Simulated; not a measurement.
# From PBE to G0W0: InTe (GaSe-type monolayer), part 2 of 2

Wanted: the fundamental gap of InTe (GaSe-type monolayer) with a many-body correction, and what it costs.

PBE, then G0W0 on it, plane waves, PAW. Known limits of the many-body steps: not at the basis limit; coarse mesh for a sheet; no spin-orbit coupling.

So far. Step 3 (The PBE band structure): The gap is indirect, with the least direct gap 0.05 eV higher.

## (4) The quasiparticle correction

G0W0 replaces the xc potential by the self-energy, built once from these orbitals. Only a window of levels is corrected, while the sums run over the empty bands that the input names. This step takes PAW set soft_1 files.

This step: G0W0 on PBE, plane waves, PAW; PAW set soft_1.

input.yaml reads:

```yaml
crystal:
  lattice:
    - [4.387624837, 0.0, 0.0]
    - [-2.1938124185, 3.7997945711, 0.0]
    - [0.0, 0.0, 34.4]
  atoms:
    - { symbol: In, position: [0.3333333333, 0.6666666667, 0.541019175] }
    - { symbol: In, position: [0.3333333333, 0.6666666667, 0.458980825] }
    - { symbol: Te, position: [0.6666666667, 0.3333333333, 0.5811509053] }
    - { symbol: Te, position: [0.6666666667, 0.3333333333, 0.4188490947] }
  periodic: [true, true, false]
kpoints:
  mp_grid: { grid: [6, 6, 1] }
hamiltonian:
  xc: pbe
  pseudopotentials: { kind: paw, paw: { folder: soft_1 } }
scf:
  occupations: { method: fixed }
  convergence: { dr2_threshold: 1.0e-10 }
gw:
  n_empty_bands: 1502
  ecut_chi: 110.0
  qp_bands: [v2, c2]
  qp_kpoints: band_edges
  screening: { model: contour_deformation }
```

Launch:

```bash
$ dft run input.yaml --threads 3 --pin off --max-ram 92160MiB --backend cuda --events-out ev --progress --plain --runs-dir out --devices 1 --max-vram 13GiB
```

Numbers of over 12 decimals in the logs are rounded to 6 here.

What it wrote:

```text
GPUs: using 1 of 1 available (devices: 1).
[...]
GPU FFT provider: cuFFT
GPU libraries: cuBLAS 13.8.2, cuFFT 12.4.0, cuSOLVER 12.3.4
Crystal: 4 atoms, lattice volume = 573.519 Å³
Basis set: ecut = 420 eV, 11293 PW (Γ)
Bands: 35, of which v1, the nominal top of the filled ones, is band 29 counted from 1 (28 counted from 0)
Symmetry: 12 space group operations
[...]
k-points: 7 of 36 (time reversal used)
[...]
GPU buffer pool allocated for 216000 grid points (all kernels)
[...]
SCF iter  12: F=-25157.290211 eV  HF=-25157.290211 eV  |F-HF|=9.82e-11  |Δ(HF+E_count)|=  7.28e-11  Δρ=4.59e-8  dr2=1.09e-11  ethr=1.00e-12  ⟨swp⟩=23.1  Hψ=1453  notcnv=0
SCF 1 converged in 12 iterations: F = -25157.290211 eV  dr2 = 1.09e-11
[...]
the band table was solved once the SCF had ended and its energy, with any forces and stress, was formed, with the checks that follow a solve (1355 applications of the Hamiltonian). They found nothing against the state; the energy, forces and stress were not computed again (output.eigenvalues in the input reference)
[...]
G₀W₀ screening: q 1/7
[... further progress lines ...]
SCF converged after 12 iterations
Free energy (F): -25157.290211 eV
[...]
Internal energy: -25157.290211 eV  (E = F + TS)
E sigma→0 (E₀):  -25157.290211 eV
Fermi energy:    -5.433540 eV
[...]
--- Band table (eV; the first three rows and the last of 7) ---
  k-point 0: bands = [... 25 lower, -5.8436, -5.7345, -5.7345, -5.4569, -4.0775, -3.1982, -1.6681 (-1.6681°), -1.6681 (-1.6681°), ... 2 higher]
  k-point 1: bands = [... 25 lower, -6.7291, -6.1620, -6.0152, -5.4335, -3.2798, -2.7545, -1.7344, -1.3534 (-1.3534°), ... 2 higher]
  k-point 2: bands = [... 25 lower, -6.9599, -6.6648, -6.4718, -5.9039, -3.5349, -3.2812, -1.4542, -1.3724, ... 2 higher]
  k-point 6: bands = [... 25 lower, -7.9627, -7.0149, -6.7006, -6.5221, -3.1262, -3.0667, -1.5542, -0.9351, ... 2 higher]
  ° read free of the cell's end (the report's vacuum.weakly_bound_levels)
--- G₀W₀: contour deformation, 7 samples at zero and on the imaginary axis and 2 off it, 36 q-points, 1502 empty bands' worth ---
  eigenvalues of the whole cell's RPA ε∞ on this k-mesh (on a slab, of 1 + 4πα/V) = 1.2213, 3.2814, 3.2814; static W/v taken at q = 0 is 0.492017
  gw.qp_kpoints: band_edges: 7 of 7 stored k-points solved, in 1 pass; an edge of the gap read off the rows below is read off those points alone
    ik  band        ε_KS         Σx   Σc(E_QP)       V_xc       Z   E_QP_lin       E_QP  E_QP is
     0    28     -5.7345   -16.0323     1.0144   -14.3066  0.7286    -6.4639    -6.4458  root
     0    29     -5.4569   -13.9961     0.8131   -12.4408  0.7331    -6.2184    -6.1991  root
     0    30     -4.0775    -9.7469    -2.9826   -12.9852  0.7578    -3.8203    -3.8217  root
     0    31     -3.1982    -8.1379    -3.4771   -11.9053  0.7607    -2.9053    -2.9079  root
     1    28     -6.0152   -15.8199     1.1176   -13.9766  0.7252    -6.7612    -6.7409  root
     1    29     -5.4335   -14.3035     0.8282   -12.7270  0.7337    -6.2013    -6.1819  root
     1    30     -3.2798   -10.2823    -3.2517   -13.8503  0.7455    -2.9607    -2.9635  root
     1    31     -2.7545    -7.1726    -3.5063   -10.9307  0.7550    -2.5007    -2.5028  root
     2    28     -6.4718   -15.5982     1.3145   -13.5375  0.7181    -7.2422    -7.2180  root
     2    29     -5.9039   -14.3177     0.9490   -12.6131  0.7282    -6.6813    -6.6595  root
     2    30     -3.5349    -9.5615    -3.2346   -13.0909  0.7487    -3.2378    -3.2401  root
     2    31     -3.2812    -6.7908    -3.2237   -10.1819  0.7600    -3.1130    -3.1137  root
     3    28     -6.6657   -15.5276     1.3998   -13.3750  0.7148    -7.4445    -7.4185  root
     3    29     -6.4388   -13.9298     1.1575   -11.9970  0.7204    -7.2416    -7.2141  root
     3    30     -3.8913    -9.3862    -3.1015   -12.7556  0.7527    -3.6216    -3.6234  root
     3    31     -3.3155    -7.0206    -3.2193   -10.3991  0.7581    -3.1556    -3.1563  root
     4    28     -6.7095   -15.2227     1.3586   -13.1200  0.7138    -7.4806    -7.4536  root
     4    29     -5.6463   -14.5267     0.8988   -12.8760  0.7311    -6.4185    -6.3981  root
     4    30     -2.9782   -10.4888    -3.4386   -14.2806  0.7375    -2.6212    -2.6250  root
     4    31     -2.5407    -7.1324    -3.3778   -10.7038  0.7491    -2.3460    -2.3471  root
     5    28     -6.6640   -15.0476     1.6325   -12.6516  0.6963    -7.4559    -7.4276  root
     5    29     -6.2682   -14.2293     1.0955   -12.3638  0.7239    -7.0632    -7.0382  root
     5    30     -3.2849    -9.8637    -3.3181   -13.5017  0.7448    -2.9622    -2.9651  root
     5    31     -2.8128    -6.9343    -3.2602   -10.3447  0.7517    -2.6620    -2.6627  root
     6    28     -6.7006   -13.9420     1.1295   -12.0313  0.7255    -7.5076    -7.4818  root
     6    29     -6.5221   -15.1518     1.6048   -12.7840  0.7003    -7.3176    -7.2850  root
     6    30     -3.1262    -9.7591    -3.4315   -13.5296  0.7439    -2.7839    -2.7873  root
     6    31     -3.0667    -6.1339    -3.1695    -9.4206  0.7579    -2.9491    -2.9495  root
```

Wall time 91 s (1 × NVIDIA H100 80GB HBM3 (shared by 6 runs) with 3 threads of AMD EPYC 7R13 (Zen 3), shared host); peak memory 6.1 GiB; 2.1 min of CPU time.

Numbers from this step:

* bands summed: 1531
* plane waves in the screening matrix: 1523
* q-points in the mesh: 36
* G0W0 gap on the mesh: 2.360 eV
* k of the valence top: 0, 0.1667, 0
* k of the conduction bottom: 0, 0, 0
* starting gap on the mesh: 1.356 eV
* Z at the valence top: 0.7337
* Z at the conduction bottom: 0.7578
* least direct G0W0 gap on the computed points: 2.377 eV

The gap on the mesh goes from 1.36 eV to 2.36 eV, a correction of +1.00 eV. Between the two edge states, bare exchange in place of the xc potential would open the gap by 4.81 eV, and correlation takes back 3.81 eV. The start differs from the 1.33 eV found before because this mesh misses an edge.

Limits: finite bands, cutoff and mesh; coarse mesh for a sheet; no spin-orbit coupling. v1 is the top filled band, c1 the lowest empty one. The levels before and after the correction (eV, zero at the valence-band top of each column):

```csv
,conduction bottom,valence top
Kohn-Sham,1.36,0.00
G0W0,2.36,0.00
```

|  | level | occupation | energy (eV) |
| --- | --- | --- | --- |
| Kohn-Sham | Γ v2 | 2 | -0.301 |
| Kohn-Sham | Γ v1 | 2 | -0.023 |
| Kohn-Sham | Γ c1 | 0 | 1.356 |
| Kohn-Sham | Γ c2 | 0 | 2.235 |
| Kohn-Sham | (0 0.167 0) v2 | 2 | -0.582 |
| Kohn-Sham | (0 0.167 0) v1 | 2 | 0.000 |
| Kohn-Sham | (0 0.167 0) c1 | 0 | 2.154 |
| Kohn-Sham | (0 0.167 0) c2 | 0 | 2.679 |
| G0W0 | Γ v2 | 2 | -0.264 |
| G0W0 | Γ v1 | 2 | -0.017 |
| G0W0 | Γ c1 | 0 | 2.360 |
| G0W0 | Γ c2 | 0 | 3.274 |
| G0W0 | (0 0.167 0) v2 | 2 | -0.559 |
| G0W0 | (0 0.167 0) v1 | 2 | 0.000 |
| G0W0 | (0 0.167 0) c1 | 0 | 3.218 |
| G0W0 | (0 0.167 0) c2 | 0 | 3.679 |

The parts of the quasiparticle energy at the two band edges (eV; QP = start + Σx + Σc − Vxc):

| run | edge | start | Σx | Σc | Vxc | Z | QP |
| --- | --- | --- | --- | --- | --- | --- | --- |
| G0W0 | valence top | -5.43 | -14.30 | 0.83 | -12.73 | 0.73 | -6.18 |
| G0W0 | conduction bottom | -4.08 | -9.75 | -2.98 | -12.99 | 0.76 | -3.82 |

The mesh misses an edge: the PBE gap is 1.36 eV on it and 1.33 eV over path and its own mesh together. Taking the shift of +1.00 eV as rigid gives 2.33 eV for the zone.

## (5) Spin-orbit coupling

Spin-orbit coupling can split or shift the edges; a non-collinear run measures by how much.

This step: DFT, PBE with spin-orbit coupling, plane waves, PAW; PAW set soft_1.

input.yaml reads:

```yaml
crystal:
  lattice:
    - [4.387624837, 0.0, 0.0]
    - [-2.1938124185, 3.7997945711, 0.0]
    - [0.0, 0.0, 34.4]
  atoms:
    - { symbol: In, position: [0.3333333333, 0.6666666667, 0.541019175] }
    - { symbol: In, position: [0.3333333333, 0.6666666667, 0.458980825] }
    - { symbol: Te, position: [0.6666666667, 0.3333333333, 0.5811509053] }
    - { symbol: Te, position: [0.6666666667, 0.3333333333, 0.4188490947] }
  periodic: [true, true, false]
kpoints:
  mp_grid: { grid: [6, 6, 1] }
  band_path:
    path:
      - [0, 0, 0]
      - [0.5, 0, 0]
      - [0.3333333333333, 0.3333333333333, 0]
      - [0, 0, 0]
    npoints: 10
hamiltonian:
  xc: pbe
  pseudopotentials: { kind: paw_fr, paw: { folder: soft_1 } }
scf:
  occupations: { method: fixed }
  n_extra_bands: 10
magnetization:
  noncollinear: true
  spin_orbit: true
output:
  eigenvalues: true
  forces: true
  stress: true
```

What it wrote:

```text
[...]
GPUs: using 1 of 1 available (devices: 1).
[...]
non-collinear run that drives no moment, with spin-orbit: no starting moment large enough to seed its density (crystal.atoms[].spin), no starting occupations that ask for one, no magnetisation constraint and no magnetic field, so the semilocal B_xc is pinned to zero
[...]
GPU FFT provider: cuFFT
GPU libraries: cuBLAS 13.8.2, cuFFT 12.4.0, cuSOLVER 12.3.4
Crystal: 4 atoms, lattice volume = 573.519 Å³
Basis set: ecut = 420 eV, 11293 PW (Γ), exchange–correlation on 60×60×480 points (8 copies of the dense FFT grid, shifted against one another)
Bands: 68, of which v1, the nominal top of the filled ones, is band 58 counted from 1 (57 counted from 0)
Symmetry: 12 space group operations + 12 with time reversal
[...]
k-points: 7 of 36 (time reversal used)
Projection manifold: j_resolved (fully-relativistic pseudo-atomic orbitals)
[...]
GPU buffer pool allocated for 216000 grid points (all kernels)
[...]
SCF iter   1: F=—  HF=-25166.728633 eV  |F-HF|=—  |Δ(HF+E_count)|=         —  Δρ=1.02e-2  dr2=9.19e-1  dr2_m=0.00e0 (ungated)  ethr=1.59e-3  |M|=0.00e0 ∫|m|=0.00e0 μB  |m|>n=0.0e0 m-floor=0.0e0 τ_xc=0.0e0  β_m=0.30  ⟨swp⟩=1.3  Hψ=2735  notcnv=0  defer=42
[...]
spin=Noncollinear: Resta preconditioning applied to the charge; magnetization (m_x, m_y, m_z) channels mix plain (no charge-response kernel on spin).
SCF iter   2: F=—  HF=-25166.579781 eV  |F-HF|=—  |Δ(HF+E_count)|=   1.49e-1  Δρ=6.94e-3  dr2=2.96e-1  dr2_m=0.00e0 (ungated)  ethr=1.58e-3  |M|=0.00e0 ∫|m|=0.00e0 μB  |m|>n=0.0e0 m-floor=0.0e0 τ_xc=0.0e0  β_m=0.46  ⟨swp⟩=2.6  Hψ=692  notcnv=0  defer=42
[...]
SCF iter   9: F=-25166.559785 eV  HF=-25166.559785 eV  |F-HF|=1.49e-9  |Δ(HF+E_count)|=   1.01e-7  Δρ=1.27e-6  dr2=9.64e-9  dr2_m=0.00e0 (ungated)  ethr=1.72e-10  |M|=0.00e0 ∫|m|=0.00e0 μB  |m|>n=0.0e0 m-floor=0.0e0 τ_xc=0.0e0  ⟨swp⟩=25.3  Hψ=3585  notcnv=0
SCF 1 converged in 9 iterations: F = -25166.559785 eV  dr2 = 9.64e-9
[...]
SCF converged after 9 iterations
Magnetization: |M| = 0.0000 μB,  M = (+0.0000, +0.0000, +0.0000) μB
Absolute magnetization: 0.0000 μB (∫|m|)
  site 0: m = (+0.0000, +0.0000, +0.0000) μB, |m| = 0.0000 μB  (R = 1.16 Å)
  site 1: m = (+0.0000, +0.0000, +0.0000) μB, |m| = 0.0000 μB  (R = 1.16 Å)
  site 2: m = (+0.0000, +0.0000, +0.0000) μB, |m| = 0.0000 μB  (R = 1.19 Å)
  site 3: m = (+0.0000, +0.0000, +0.0000) μB, |m| = 0.0000 μB  (R = 1.19 Å)
Free energy (F): -25166.559785 eV
[...]
Internal energy: -25166.559785 eV  (E = F + TS)
E sigma→0 (E₀):  -25166.559785 eV
Fermi energy:    -5.277368 eV
[...]
--- Forces (eV/Å), atoms counted from 1 ---
  atom   1  In     0.00000000    -0.00000000    -0.00433729
  atom   2  In     0.00000000    -0.00000000     0.00433729
  atom   3  Te     0.00000000     0.00000000     0.00680996
  atom   4  Te     0.00000000     0.00000000    -0.00680996
  max |Σ_I F_I| component: 7.86e-17 eV/Å
--- 2D stress c σ (N/m, compression-positive) ---
        0.040028       0.000000       0.000000
        0.000000       0.040028       0.000000
        0.000000       0.000000       0.000000
  P = ½ c Tr σ = 0.0400 N/m
--- Band table (eV; the first three rows and the last of 7) ---
  k-point 0: bands = [... 54 lower, -5.4360, -5.4360, -5.2774, -5.2774, -4.0498, -4.0498, -3.1972, -3.1972, ... 6 higher]
  k-point 1: bands = [... 54 lower, -6.0006, -6.0006, -5.3429, -5.3429, -3.2627, -3.2627, -2.7549, -2.7549, ... 6 higher]
  k-point 2: bands = [... 54 lower, -6.4957, -6.4957, -5.8285, -5.8285, -3.5280, -3.5280, -3.2661, -3.2661, ... 6 higher]
  k-point 6: bands = [... 54 lower, -6.8973, -6.5861, -6.4777, -6.4708, -3.2757, -3.0782, -3.0335, -2.9725, ... 6 higher]
  ° read free of the cell's end (the report's vacuum.weakly_bound_levels)
```

Run time: 15 s. Hardware: 1 × NVIDIA H100 80GB HBM3 (shared by 6 runs) with 3 threads; peak memory 1.9 GiB; 16 s of CPU time.

Numbers from this step:

| Quantity | Value |
| --- | --- |
| filled bands | 58 |
| gap | 1.222 eV |
| valence top at | k = (0.033, 0.033, 0.000) |
| conduction bottom at | Γ |
| least direct gap | 1.228 eV |
| cell height | 34.4 Å |
| thickness between outer atoms | 5.583 Å |
| ionisation potential (top face) | 5.271 eV |
| electron affinity (top face) | 4.050 eV |

The gap stands −0.10 eV against PBE.

With spin-orbit coupling the PBE gap goes from 1.325 eV to 1.222 eV, a change of −0.104 eV, read at the same corners and edge points and on the mesh. Added to the G0W0 gap, 2.329 eV (2.360 eV on the mesh, less 0.031 eV for edges off it), it gives 2.226 eV.

## (6) What came out

| Property | Result |
| --- | --- |
| PBE gap | 1.33 eV, indirect |
| G0W0 gap on the mesh | 2.36 eV, from k = (0.000, 0.167, 0.000) to k = Γ |
| G0W0 gap over the zone (rigid shift) | 2.33 eV |
| with the spin-orbit change | 2.23 eV |
| GW settings | 6×6×1 mesh, 1502 empty bands, screening to 110 eV, PAW set soft_1 files |
| known limits | not at the basis limit; coarse mesh for a sheet |

**Reading.** G0W0 changes the gap by +1.00 eV, from 1.36 eV to 2.36 eV on the mesh: the valence edge shifts by −0.75 eV and the conduction edge by +0.26 eV on the run's own scale; in a sheet such absolute shifts are far from their band limit. Z is 0.73 and 0.76 at the edges, as usual for well-defined quasiparticles. The GW step took 91 s, about 7.0 times the 13 s of the PBE step. The run is at finite bands, cutoff and mesh; with a second rung (1531 bands and 110 eV gave 2.36 eV, 2789 bands and 165 eV 2.32 eV), a line in one over the bands estimates the limit at 2.27 eV on this mesh. The mesh in the plane is coarse for a sheet; gap and any exciton binding can still move on denser ones.

[Paths, hosts, dates, memory and timing lines, banners, echoed tables and standing remarks are left out of the program output.]

[Logs are printed without paths, hosts, clocks, repeated set-up lines and the standing remarks that a program may print on its own settings, such as how far it seeks lower states.]

[Runs of the session that timed out or met a known fault of the program may be left out.]

[Cells called generated may have been cut or substituted from an entry of the Crystallography Open Database or the Materials Project.]

[Hosts, paths, dates, database ids (printed as entryN), source tags and the programs' standing remarks are cut or masked in the printed files.]
